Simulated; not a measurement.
**ZrC/GaN/ZrN: conductance against the thickness of the layer**

How fast does the current through ZrC/GaN/ZrN fall with each added layer? The lower electrode is ZrC rock salt(111), the upper one ZrN rock salt(111); the barrier is GaN wurtzite(0001) (whole bilayers). In the first transport cell, after relaxation, the nearest pair of electrode and barrier is Zr–N at 2.65 Å, at a slant, at the lower face and Zr–N at 2.97 Å, along the normal, at the upper one. All share a net of side 3.33 Å, which strains the lower electrode by +0.0 %, the upper one by +2.4 % and the barrier by +3.4 %, against typed lattice constants near PBE's. The first steps treat the bulk electrodes alone.

Calculated with an electronic-structure code; PBE DFT, plane waves, PAW files, in the first sound run; inputs show where later runs differ.

This is a report of a sequence of runs, with most program output left out.

## 1. The structure

Symmetry: Fm-3m, No. 225, cubic system. The conventional cell has a = 4.710 Å, b = 4.710 Å, c = 4.710 Å, α = 90.00°, β = 90.00°, γ = 90.00°. Nearest to Zr lie 6 C at 2.35 Å. Nearest to C lie 6 Zr at 2.35 Å. Farther neighbours are not listed.

## 2. The strained electrode, electrode ZrC rock salt(111)

The electrode is held to the junction's net and relaxed along the normal; its spacing is used for the ideal lead layers.

input.yaml reads:

```yaml
crystal:
  lattice:
    - [3.33, 0.0, 0.0]
    - [-1.665, 2.8838645946, 0.0]
    - [0.0, 0.0, 8.1587702258]
  atoms:
    - { symbol: Zr, position: [0.0, 0.0, 0.0] }
    - { symbol: C, position: [0.3333333333, 0.6666666667, 0.1666666667] }
    - { symbol: Zr, position: [0.6666666667, 0.3333333333, 0.3333333333] }
    - { symbol: C, position: [0.0, 0.0, 0.5] }
    - { symbol: Zr, position: [0.3333333333, 0.6666666667, 0.6666666667] }
    - { symbol: C, position: [0.6666666667, 0.3333333333, 0.8333333333] }
kpoints:
  mp_grid: { grid: [12, 12, 4] }
scf:
  occupations: { method: fermi_dirac, width: 0.1 }
  max_iter: 150
hamiltonian:
  xc: pbe
relax:
  f_tol: 0.01
  max_steps: 40
  cell: { fix: [a, b, angles] }
```

Started as:

```sh
$ dft run input.yaml --threads 4 --pin off --max-ram 10240MiB --backend cpu --events-out ev --progress --plain --runs-dir out
```

Elapsed: 10 s, on 4 threads of Intel Xeon Platinum 8488C (Sapphire Rapids), shared host; peak memory 0.6 GiB; 19 s of CPU time.

Little changed from the start: no atom moved by 0.005 Å and no cell edge by 0.1 %.

Numbers from this step:

| Item | Value |
| --- | --- |
| free energy | -13309.5018 eV |
| Fermi energy | 14.79 eV |
| pressure | -0.03039 GPa |

## 3. Layer spacing of the electrode, electrode ZrN rock salt(111)

System of this step: ZrN. Symmetry: R-3m, No. 166, trigonal system. Conventional cell: a = 3.330 Å, b = 3.330 Å, c = 7.835 Å, α = 90.00°, β = 90.00°, γ = 120.00°. Zr has 6 N at 2.32 Å nearest. Nearest to N lie 6 Zr at 2.32 Å. Farther neighbours and most contacts between anions are not listed.

input.yaml, the sections that differ from step 2:

```yaml
crystal:
  lattice:
    - [3.33, 0.0, 0.0]
    - [-1.665, 2.8838645946, 0.0]
    - [0.0, 0.0, 7.8348767248]
  atoms:
    - { symbol: Zr, position: [0.0, 0.0, 0.0] }
    - { symbol: "N", position: [0.3333333333, 0.6666666667, 0.1666666667] }
    - { symbol: Zr, position: [0.6666666667, 0.3333333333, 0.3333333333] }
    - { symbol: "N", position: [0.0, 0.0, 0.5] }
    - { symbol: Zr, position: [0.3333333333, 0.6666666667, 0.6666666667] }
    - { symbol: "N", position: [0.6666666667, 0.3333333333, 0.8333333333] }
# kpoints, scf, hamiltonian, relax: as in step 2
```

Wall time 5 s (4 threads); peak memory 0.62 GiB.

This run has no spin polarisation although its electron count is odd.

Step by step:

```tsv
step	energy less that of the first step (eV)	largest force component (eV/Å)	pressure (GPa)	volume (Å³)
1	0.0000	0.0000	-7.76	75.24
2	-0.0006	0.0000	-5.78	74.57
3	-0.0020	0.0000	-6.91	74.95
4*	-0.0014	0.0000	-6.92	74.95
```

Relaxation steps marked * repeat the geometry before them on a plane-wave basis chosen anew for their cell, so energy and pressure can jump there. Relaxation step 2 was tried and not accepted.

The run keeps the 36 symmetry operations that it works with, so distortions that break them were not tested.

```tsv
conventional cell, symmetrised	before	after	change
a (Å)	3.330	3.330	-0.0 %
b (Å)	3.330	3.330	-0.0 %
c (Å)	7.835	7.805	-0.4 %
volume (Å³/atom)	12.54	12.49	-0.4 %
```

Final coordinates:

```xyz
6
Lattice="3.3300 0.0000 0.0000 -1.6650 2.8839 0.0000 0.0000 0.0000 7.8047" Properties=species:S:1:pos:R:3 pbc="T T T"
Zr    0.0000    0.0000    0.0000
N     0.0000    1.9226    1.3008
Zr    1.6650    0.9613    2.6016
N     0.0000    0.0000    3.9023
Zr    0.0000    1.9226    5.2031
N     1.6650    0.9613    6.5039
```

Numbers from this step:

| Item | Value |
| --- | --- |
| free energy | -13713.8499 eV |
| Fermi energy | 17.00 eV |
| pressure | -6.925 GPa |

## 4. Relaxing the interfaces

System of this step: ZrC/GaN/ZrN. The cell holds 16 atoms: 2 C, 4 Zr, 6 N and 4 Ga. Cell: a = 3.330 Å, b = 3.330 Å, c = 36.241 Å, α = 90.0°, β = 90.0°, γ = 120.0°. Vacuum lies along c.

The starting distances are typed guesses, too rough for a quantity that is exponential in distance. A short slab in vacuum serves: only the barrier and the layers next to it are taken over, and later cells can add or drop layers in the barrier's middle. The dipole correction removes the field that unlike faces would set up across the vacuum.

input.yaml reads:

```yaml
crystal:
  lattice:
    - [3.33, 0.0, 0.0]
    - [-1.665, 2.8838645946, 0.0]
    - [0.0, 0.0, 36.2405736975]
  atoms:
    - { symbol: C, position: [0.0, 0.0, 0.2207470573] }
    - { symbol: Zr, position: [0.33333333, 0.66666667, 0.2582684015] }
    - { symbol: C, position: [0.66666667, 0.33333333, 0.2957897456] }
    - { symbol: Zr, position: [0.0, 0.0, 0.3333110898] }
    - { symbol: "N", position: [0.33333333, 0.66666667, 0.3778365838] }
    - { symbol: Ga, position: [0.66666667, 0.33333333, 0.3951957893] }
    - { symbol: "N", position: [0.66666667, 0.33333333, 0.4484024597] }
    - { symbol: Ga, position: [0.33333333, 0.66666667, 0.4657616652] }
    - { symbol: "N", position: [0.33333333, 0.66666667, 0.5189683356] }
    - { symbol: Ga, position: [0.66666667, 0.33333333, 0.5363275411] }
    - { symbol: "N", position: [0.66666667, 0.33333333, 0.5895342115] }
    - { symbol: Ga, position: [0.33333333, 0.66666667, 0.606893417] }
    - { symbol: Zr, position: [0.66666667, 0.33333333, 0.6711575688] }
    - { symbol: "N", position: [0.0, 0.0, 0.7071893601] }
    - { symbol: Zr, position: [0.33333333, 0.66666667, 0.7432211514] }
    - { symbol: "N", position: [0.66666667, 0.33333333, 0.7792529427] }
kpoints:
  mp_grid: { grid: [8, 8, 1] }
scf:
  occupations: { method: fermi_dirac, width: 0.1 }
  max_iter: 150
hamiltonian:
  xc: pbe
efield:
  axis: 3
  dipole_correction: true
relax:
  f_tol: 0.04
  max_steps: 60
output:
  forces: true
```

The job ended after 35 s (4 threads; peak memory 1.2 GiB).

Step by step:

```tsv
step	energy less that of the first step (eV)	largest force component (eV/Å)
1	0.0000	5.3727
2	-1.7746	2.2863
3	-2.5088	0.8235
4	-2.6153	0.2058
5	-2.5908	0.7522
6	-2.6293	0.0592
7	-2.6297	0.0312
```

Relaxation step 5 was tried and not accepted.

The run keeps the 6 symmetry operations that it works with, so distortions that break them were not tested.

The atoms that moved most (Å):

```tsv
atom	dx	dy	dz	length
N16	0.000	0.000	-0.307	0.307
Zr4	0.000	0.000	-0.306	0.306
Zr2	0.000	0.000	-0.306	0.306
Zr15	0.000	0.000	0.280	0.280
C1	0.000	0.000	0.199	0.199
Ga12	0.000	0.000	0.160	0.160
Zr13	0.000	0.000	0.106	0.106
N5	0.000	0.000	-0.103	0.103
```

The relaxed structure:

```cif
data_structure
_symmetry_space_group_name_H-M 'P 1'
_symmetry_Int_Tables_number 1
_cell_length_a 3.3300
_cell_length_b 3.3300
_cell_length_c 36.2406
_cell_angle_alpha 90.000
_cell_angle_beta 90.000
_cell_angle_gamma 120.000
_cell_volume 348.03
loop_
_atom_site_label
_atom_site_type_symbol
_atom_site_fract_x
_atom_site_fract_y
_atom_site_fract_z
_atom_site_occupancy
C1 C 0.00000 0.00000 0.22624 1
Zr2 Zr 0.33333 0.66667 0.24984 1
C3 C 0.66667 0.33333 0.29711 1
Zr4 Zr 0.00000 0.00000 0.32487 1
N5 N 0.33333 0.66667 0.37500 1
Ga6 Ga 0.66667 0.33333 0.39544 1
N7 N 0.66667 0.33333 0.44917 1
Ga8 Ga 0.33333 0.66667 0.46685 1
N9 N 0.33333 0.66667 0.52069 1
Ga10 Ga 0.66667 0.33333 0.53841 1
N11 N 0.66667 0.33333 0.59218 1
Ga12 Ga 0.33333 0.66667 0.61130 1
Zr13 Zr 0.66667 0.33333 0.67409 1
N14 N 0.00000 0.00000 0.70495 1
Zr15 Zr 0.33333 0.66667 0.75094 1
N16 N 0.66667 0.33333 0.77078 1
```

Numbers from this step:

* free energy: -34680.3952 eV
* Fermi energy: 5.174 eV
* work function, upper face: 5.372 eV
* work function, lower face: 6.296 eV
* dipole along the normal: 0.04906 e·Å
* dipole's counter field: 0.02551 V/Å

The largest force component on a free atom ends at 0.031 eV/Å. The work functions of the outer faces are 6.30 and 5.37 eV.

(Continued in part 2 of 3.)

[Logs are printed without paths, hosts, clocks, repeated set-up lines and the standing remarks that a program may print on its own settings, such as how far it seeks lower states.]

[Hosts, paths, dates, database ids (printed as entryN), source tags and the programs' standing remarks are cut or masked in the printed files.]
